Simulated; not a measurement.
# Random rock-salt alloy of LiF and LiH (64 atoms) in motion, part 2 of 2

How do the atoms of random rock-salt alloy of LiF and LiH (64 atoms) move, and what local order do they keep?

Kohn-Sham DFT, PBE, PAW (set soft_2), plane waves.

The cell: 32 Li, 28 H and 4 F. The host structure and its lattice constant were typed by rule, without a check against the phase diagram. The Brillouin zone is sampled at Γ only, in a cell whose shortest periodic width is 8 Å.

So far. Step 2 (Dynamics started at 300 K): Over the second half of 200 fs the temperature averages 197 K with swings of 20 K r.m.s. The conserved energy stays within 0.024 meV/atom, peak to peak. From first frame to last H has the largest mean square displacement, 0.031 Å² at the end; the farthest move is 0.30 Å. The mean temperature of 197 K lies well off the 300 K of the input, so the thermostat hasn't yet brought the run to equilibrium. The run spans 0.20 ps, too short for its means to be equilibrium values.

## (3) Distances and neighbours late in the run

The g(r) is a mean over the second half; what follows it is taken at the last frame.

Density 1.00 g/cm³, 8.465 Å³ an atom.

Mean of 14 frames. Pair distribution functions g(r), in bins of 0.2 Å:

```
r (Å)  total  Li-Li  Li-H  Li-F   H-H   H-F   F-F
 1.70   0.10   0.00  0.23  0.00  0.00  0.00  0.00
 1.90   1.96   0.00  3.96  3.66  0.00  0.00  0.00
 2.10   2.41   0.00  4.67  5.83  0.00  0.00  0.00
 2.30   0.39   0.00  0.86  0.26  0.00  0.00  0.00
 2.50   0.06   0.08  0.05  0.00  0.11  0.00  0.00
 2.70   1.15   2.23  0.00  0.00  2.45  2.28  0.50
 2.90   2.95   6.01  0.00  0.00  5.58  6.61  5.05
 3.10   0.71   1.36  0.03  0.00  1.49  1.32  0.84
 3.30   0.36   0.06  0.67  0.61  0.05  0.00  0.00
 3.50   1.24   0.00  2.44  2.64  0.00  0.00  0.00
 3.70   0.57   0.03  1.11  1.05  0.04  0.02  0.00
 3.90   0.36   0.68  0.08  0.03  0.61  0.59  0.00
 4.10   0.71   1.32  0.03  0.00  1.34  1.96  0.00
 4.30   0.63   0.40  0.93  0.58  0.37  0.21  0.00
 4.50   2.04   0.01  3.98  4.63  0.01  0.00  0.00
 4.70   1.54   0.52  2.62  2.44  0.53  0.28  0.00
 4.90   1.59   2.96  0.24  0.13  2.89  3.33  2.93
 5.10   1.34   2.64  0.00  0.00  2.67  2.98  1.42
 5.30   0.17   0.36  0.00  0.00  0.37  0.21  0.00
 5.50   0.13   0.25  0.00  0.00  0.28  0.21  0.00
 5.70   0.65   1.25  0.06  0.02  1.24  1.25  1.90
 5.90   0.92   0.86  1.03  0.72  0.83  0.82  1.34
 6.10   1.62   0.17  2.98  3.63  0.24  0.11  0.00
 6.30   1.27   1.31  1.27  1.04  1.30  1.36  0.57
 6.50   1.27   2.10  0.49  0.24  1.96  2.33  2.02
 6.70   1.12   0.41  1.79  2.09  0.48  0.34  0.00
 6.90   0.78   0.34  1.23  1.15  0.36  0.19  1.35
 7.10   0.53   0.55  0.50  0.38  0.61  0.36  2.67
```

Bonds by pair of elements; cutoffs follow the first minimum of g(r), held within bounds set by covalent radii, and pairs that aren't listed don't count as bonded (cutoffs were set anew for this text, so counts can differ from the run's own analysis):

```
pair A-B  cutoff (Å)  bonds  mean length (Å)  spread (Å)  shortest (Å)  B about A  A about B
    Li-H        2.31    164             2.03       0.127          1.76       5.12       5.86
    Li-F        2.68     24             2.08       0.102          1.92       0.75          6
```

The cutoff for Li-H falls short of the minimum of g(r), so counts run low and odd coordinations can be artefacts.

How many atoms have how many bonded neighbours:

```
element  mean  4  5   6
      F     6  0  0   4
      H  5.86  1  2  25
     Li  5.88  0  4  28
```

Bond angles, per cent of each kind in bins of 5°:

```
angle (°)  Li-H-Li  H-Li-H  F-Li-H  Li-F-Li
    75–80      1.0     1.5     1.8      1.7
    80–85     12.7     9.8    14.5      6.7
    85–90     26.9    27.2    28.2     36.7
    90–95     25.7    27.5    24.5     25.0
   95–100     10.7    12.1     4.5      8.3
  100–105      2.7     2.0     4.5      1.7
  105–110      0.2     0.3     0.0      0.0
  110–115      0.0     0.0     0.0      0.0
  115–120      0.0     0.0     0.0      0.0
  120–125      0.0     0.0     0.0      0.0
  125–130      0.0     0.0     0.0      0.0
  130–135      0.0     0.0     0.0      0.0
  135–140      0.0     0.0     0.0      0.0
  140–145      0.0     0.0     0.0      0.0
  145–150      0.0     0.0     0.0      0.0
  150–155      0.0     0.0     0.0      0.0
  155–160      0.2     0.3     0.0      0.0
  160–165      1.2     1.2     0.0      0.0
  165–170      4.5     4.3     6.4      5.0
  170–175      8.7     5.8     9.1     10.0
  175–180      5.2     8.1     6.4      5.0
```

Bond angles (no mean is given where the spread exceeds 20°):

```
  angle  count  mean (°)  spread (°)
Li-H-Li    401         -           -
 H-Li-H    346         -           -
 F-Li-H    110         -           -
Li-F-Li     60         -           -
 F-Li-F      4      87.1         3.7
```

Bond length by coordination (bonds to H left out):

```
element  coordination  atoms  mean bond length (Å)
     Li             5      2                  2.16
     Li             6     18                  2.07
```

For some of the pairs, g(r) has its first main peak near 2.88 Å (Li-Li), 2.02 Å (Li-H), 2.05 Å (Li-F), 2.87 Å (H-H) and 2.92 Å (H-F).

## (4) Single point at the last frame

The last frame is solved again with fuller output, to read the electronic structure of a thermally displaced geometry.

File input.yaml:

```yaml
crystal:
  lattice:
    - [8.152, 0.0, 0.0]
    - [0.0, 8.152, 0.0]
    - [0.0, 0.0, 8.152]
  atoms:
    - { symbol: Li, position: [0.99756, 0.00204, 0.99673] }
    - { symbol: H, position: [0.23268, 0.99579, 0.00398] }
    - { symbol: Li, position: [0.97395, 0.26351, 0.24561] }
    - { symbol: F, position: [0.24065, 0.24368, 0.25105] }
    [... 54 atom lines left out ...]
    - { symbol: Li, position: [0.50169, 0.74657, 0.73409] }
    - { symbol: F, position: [0.7582, 0.74906, 0.74974] }
    - { symbol: Li, position: [0.7605, 0.49092, 0.75309] }
    - { symbol: H, position: [0.49568, 0.51347, 0.74217] }
    - { symbol: Li, position: [0.75417, 0.77137, 0.50604] }
    - { symbol: H, position: [0.51854, 0.72344, 0.49657] }
kpoints:
  mp_grid: { grid: [1, 1, 1] }
hamiltonian:
  xc: pbe
scf:
  occupations: { method: gaussian, width: 0.025 }
output:
  forces: true
  stress: true
  populations: true
  dos:
    method: { smearing: { sigma: 0.15 } }
    de: 0.1
    projected: { site_lists: { F: [F], H: [H], Li: [Li] } }
  eigenvalues: true
  write_density: true
  write_potential: true
  volumetric_format: npy
```

Launch:

```
dft run input.yaml --threads 4 --pin off --max-ram 8192MiB --backend cpu --events-out ev --progress --plain --runs-dir out
```

Numbers of over 12 decimals in the logs are rounded to 6 here.

What it wrote:

```text
[...]
Crystal: 64 atoms, lattice volume = 541.742 Å³
Basis set: ecut = 420 eV, 10635 PW (Γ), exchange–correlation on 120×120×120 points (8 copies of the dense FFT grid, shifted against one another)
Bands: 140, of which v1, the nominal top of the filled ones, is band 76 counted from 1 (75 counted from 0)
Symmetry: 1 space group operations
[...]
k-points: 1
[...]
SCF iter   1: F=—  HF=-10259.420689 eV  |F-HF|=—  |Δ(HF+E_count)|=         —  Δρ=3.21e-3  dr2=6.74e-2  ethr=1.77e-3  ⟨swp⟩=6.0  Hψ=642  notcnv=0  defer=43
[...]
SCF iter   8: F=-10259.405362 eV  HF=-10259.405362 eV  |F-HF|=1.65e-8  |Δ(HF+E_count)|=   1.90e-7  Δρ=3.44e-6  dr2=3.98e-8  ethr=6.58e-11  ⟨swp⟩=17.0  Hψ=1081  notcnv=0
SCF 1 converged in 8 iterations: F = -10259.405362 eV  dr2 = 3.98e-8
[...]
SCF converged after 8 iterations
Free energy (F): -10259.405362 eV
[...]
Internal energy: -10259.405362 eV  (E = F + TS)
E sigma→0 (E₀):  -10259.405362 eV
Fermi energy:    2.783206 eV
[...]
--- Forces (eV/Å), atoms counted from 1 ---
  atom   1  Li     0.00264593    -0.07470828     0.11888732
  atom   2  H      0.49811304     0.02689695    -0.32231982
  atom   3  Li     0.76376038    -0.30553956     0.28297308
  atom   4  F      0.41760401     0.22557892    -0.20647084
  atom   5  Li    -0.17037784     0.54345987     0.44731352
  atom   6  H     -0.23129076    -0.48480754    -0.05640965
  atom   7  Li     0.12968168     0.34113482     0.12206614
  atom   8  H     -0.02246931     0.28502519     0.27883277
  atom   9  Li     0.24014544     0.28950251    -0.27319198
  atom  10  H     -0.26407078     0.03437695    -0.31862699
  atom  11  Li     0.03164462     0.09808925    -0.42098246
  atom  12  H     -0.04952104    -0.14194723     0.14987905
  atom  13  Li    -0.15012800     0.09175076     0.12396915
  atom  14  H     -0.01025878     0.32786179    -0.28944739
[...]
atom  63  Li    -0.06389651    -0.25550914    -0.12310055
  atom  64  H     -0.11752056     0.38370632    -0.06537406
  max |Σ_I F_I| component: 1.46e-4 eV/Å
--- Stress (GPa, compression-positive) ---
        0.426064       0.053730       0.099624
        0.053730       0.395192       0.041375
        0.099624       0.041375       0.476624
  P = ⅓ Tr σ = 0.4326 GPa (4.326 kbar)
--- Band table (eV) ---
[...]
--- Löwdin populations: 64 sites ---
  site symbol       q [e]
     0     Li      2.3821
     1      H      1.5806
     2     Li      2.3261
[...]
63      H      1.5785
  spilling = 0.008676 (of n_electrons = 152.000000)
```

It took 2.8 s on 4 threads of AMD EPYC 9R45, shared host; peak memory 0.63 GiB; 4.8 s of CPU time.

Read from the output:

| Quantity | Value |
| --- | --- |
| free energy | -10259.4054 eV |
| free energy per atom | -160.3032 eV/atom |
| SCF cycles | 8 |
| pressure | 0.4326 GPa |
| r.m.s. force component | 0.2357 eV/Å |
| longest force | 0.8699 eV/Å |
| Fermi energy | 2.783 eV |
| gap (highest filled to lowest empty level) | 3.366 eV |
| spilling of the projection | 0.008676 |

Length of the force by element:

```
element  coordination  atoms  mean length of the force (eV/Å)  spread   least   most
      F           all      4                            0.363   0.172   0.156  0.548
      H           all     28                            0.399   0.139   0.103  0.610
     Li           all     32                            0.354   0.177  0.0858  0.870
```

Löwdin charges by element (they lack the spilled electrons, 0.021 e an atom on average):

```
element  coordination  atoms  mean charge (e)  spread   least    most
      F           all      4           -0.744   0.002  -0.747  -0.742
      H           all     28           -0.576  0.0099  -0.598  -0.551
     Li           all     32            0.638  0.0218   0.608   0.684
```

Density of states as counts of states in windows of 1 eV (from the Fermi level), total and the larger projections:

```
from (eV)  to (eV)  total   H s  Li s   F p
      -18       -8    0.0   0.0   0.0   0.0
       -8       -7    4.7   0.4   0.6   3.7
       -7       -6   19.3   1.8   2.7  14.5
       -6       -5    9.7   3.7   2.8   3.1
       -5       -4   21.9  16.4   3.7   1.3
       -4       -3    8.8   6.9   1.1   0.6
       -3       -2   10.8   9.8   0.7   0.1
       -2       -1    4.8   4.6   0.1   0.0
       -1        1    0.0   0.0   0.0   0.0
        1        2    6.0   0.1   0.6   0.0
        2        3    3.1   0.0   1.9   0.0
        3        4   20.3   0.4   5.5   0.1
        4        5   12.6   0.8   4.9   0.1
```

Between -26 and -18 eV lie 8 more states.

The stored curve holds about 88 of the 152 electrons; the rest, give or take the few that broadening carries across the Fermi level, lie in deeper levels below its range.

The levels nearest the highest filled one (over half full), pooled over k-points and spins:

```
level less the highest filled one (eV)  occupation
                                -0.719           2
                                -0.422           2
                                -0.374           2
                                -0.287           2
                                -0.234           2
                                     0           2
                                  3.37           0
                                  3.42           0
                                  3.43           0
                                  4.65           0
                                  4.72           0
                                  4.82           0
```

Valence density in the ac plane at fractional y = 0.244, with atoms of Li and F and H within 0.2 Å of it. It is the smooth field of the valence electrons, not physical close to the nuclei.

Ten steps, logarithmic in the rise over the least value, from '0' (0 e/Å³) to '9' (11 e/Å³), each cell a mean:
```
53103762147974126740124
32100210025652002210013
11000000012221001110011
41001121001210012321003
85002332116750024542137
85112553227860024542137
52012443115640012321014
10001222100100001110000
22100110000110000000012
65310231001221002310135
98513774012443126850158
98523885013453127861258
86311552012332114630136
43100110001111000100013
10012332001110001211001
30025774215640012332124
62147996327860024542158
72147996226750013542158
30025764101200012221024
00012331001110000110000
11000110013431001100011
32103652136763115630023
53115883158985138951124
```
Columns run along a (8.2 Å), rows up along c (8.2 Å). Atoms in or near the plane, at fractional coordinates: Li at (0.97, 0.25), F at (0.24, 0.25), Li at (0.24, 0.01), H at (0.99, 0.99), Li at (0.00, 0.76), H at (0.26, 0.74), Li at (0.25, 0.50), F at (0.01, 0.50), Li at (0.48, 0.26), H at (0.75, 0.26), Li at (0.74, 0.00), F at (0.49, 0.00), Li at (0.48, 0.75), H at (0.75, 0.77) and more.

Electrostatic potential energy in the ac plane at fractional y = 0.244, with atoms of Li and F and H within 0.2 Å of it. With pseudopotentials it is smooth inside the atoms' cores, unlike the true potential.

Ten even steps from '_' (-38 eV) to '@' (5 eV), each cell a mean:
```
--%%@@%%**----##@@%%::__..%%@@##--::++%%@@@@==
%%@@@@@@%%####%%@@@@##++##@@@@@@####%%@@@@@@@@
@@@@@@@@@@@@@@@@@@@@@@@@@@@@@@@@@@@@@@@@@@@@@@
**##@@@@@@@@@@@@@@@@####%%@@@@@@@@@@@@@@@@%%**
..==%%@@@@%%##@@@@##==::++%%@@@@##::**@@@@**::
..==%%@@@@--..##@@##::..--%%@@@@**..++@@@@**::
==##@@@@@@**++%%@@%%==--++%%@@@@@@%%@@@@@@%%++
%%@@@@@@@@@@@@@@@@@@%%##%%@@@@@@@@@@@@@@@@@@%%
@@@@@@@@@@@@@@@@@@@@@@@@@@@@@@@@@@@@@@@@@@@@@@
==##@@@@%%****%%@@@@@@@@@@@@@@%%##**##@@@@@@##
__..##@@**::::++%%@@@@++==@@@@##--::==%%@@%%..
__..##@@**....==%%@@@@--::%%@@##--..==%%@@##__
::==@@@@##====**@@@@@@%%##@@@@%%++==**%%@@@@==
@@@@@@@@@@%%%%@@@@@@@@@@@@@@@@@@%%%%@@@@@@@@@@
@@@@@@@@@@@@@@@@@@@@%%##%%@@@@@@@@@@@@@@@@@@@@
**%%@@@@**----%%@@##==--++%%@@@@@@##%%@@@@##++
--##@@@@::____==@@**::__--%%@@@@**__==@@%%==::
--##@@@@::____++@@##--::==%%@@@@%%--**@@%%==..
**%%@@@@##--==%%@@@@####%%@@@@@@@@@@@@@@@@##++
@@@@@@@@@@@@@@@@@@@@@@@@@@@@@@@@@@@@@@@@@@@@%%
@@@@@@@@%%%%%%@@@@@@@@%%@@@@@@@@%%##%%@@@@@@@@
%%@@@@@@**====##@@@@==::==@@@@##==--**%%@@@@%%
::%%@@%%==..::**@@##..____##@@**::__==%%@@@@--
```
Columns run along a (8.2 Å; values clipped at the 3rd and 97th percentile), rows up along c (8.2 Å). Atoms in or near the plane, at fractional coordinates: Li at (0.97, 0.25), F at (0.24, 0.25), Li at (0.24, 0.01), H at (0.99, 0.99), Li at (0.00, 0.76), H at (0.26, 0.74), Li at (0.25, 0.50), F at (0.01, 0.50), Li at (0.48, 0.26), H at (0.75, 0.26), Li at (0.74, 0.00), F at (0.49, 0.00), Li at (0.48, 0.75), H at (0.75, 0.77) and more.

Mean Löwdin charges: F -0.74, H -0.58, Li +0.64 e (they miss 0.87 % of the electrons, so they add up to more than the cell's charge).

Local excerpt of 8 atoms (numbers count through the whole input) about Li3, which bears the longest force; x, y, z are measured from there.

```
atom      x      y      z  distance (Å)  bonds  Löwdin charge (e)     Fx     Fy  Fz (eV/Å)
 Li3   0.00   0.00   0.00          0.00      6               0.67   0.76  -0.31       0.28
 H36  -1.79  -0.19   0.12          1.80      6              -0.58  -0.25   0.36      -0.27
  H6   0.31  -1.98   0.06          2.00      6              -0.55  -0.23  -0.48      -0.06
  H8   0.16  -0.20  -2.08          2.10      6              -0.59  -0.02   0.29       0.28
 F16   0.29  -0.04   2.09          2.11      6              -0.74  -0.42  -0.28       0.20
 H22   0.23   2.11   0.09          2.12      6              -0.57  -0.26  -0.29      -0.19
  F4   2.17  -0.16   0.04          2.18      6              -0.74   0.42   0.23      -0.21
Li53  -1.76   2.06   0.03          2.71      6               0.61  -0.08   0.01       0.02
```

The column of bonds counts only the pairs Li-H within 2.31 Å, Li-F within 2.68 Å; other neighbours, such as metal atoms beside each other in a compound, aren't counted, and periodic images can show an atom twice.

## (5) Outcome

* mean temperature, second half: 197.3 K
* temperature swing, second half: 20.33 K
* mean pressure, second half: 0.792 GPa
* slope of the conserved energy against time, by least squares: 0.0262 meV/atom/ps
* free energy per atom: -160.3032 eV/atom
* density: 1 g/cm³
* pressure: 0.4326 GPa
* r.m.s. force component: 0.2357 eV/Å
* gap (highest filled to lowest empty level): 3.366 eV
* wall time of the 2 DFT runs: 4.6 min

What this shows: Over the second half of 200 fs the temperature averages 197 K with swings of 20 K r.m.s. The conserved energy stays within 0.024 meV/atom, peak to peak. The mean temperature of 197 K lies well off the 300 K of the input, so the thermostat hasn't yet brought the run to equilibrium. The run spans 0.20 ps, too short for its means to be equilibrium values. Between filled and empty levels lie 3.37 eV at Γ alone; the mesh holds the band edges only if they fold onto it, so the gap at this level can be narrower or closed, while semilocal functionals tend to narrow gaps against experiment.

Caveats: The pressure of a single frame lacks the kinetic term, about 0.32 GPa here.

[Logs are printed without paths, hosts, clocks, repeated set-up lines and the standing remarks that a program may print on its own settings, such as how far it seeks lower states.]

[Hosts, paths, dates, database ids (printed as entryN), source tags and the programs' standing remarks are cut or masked in the printed files.]
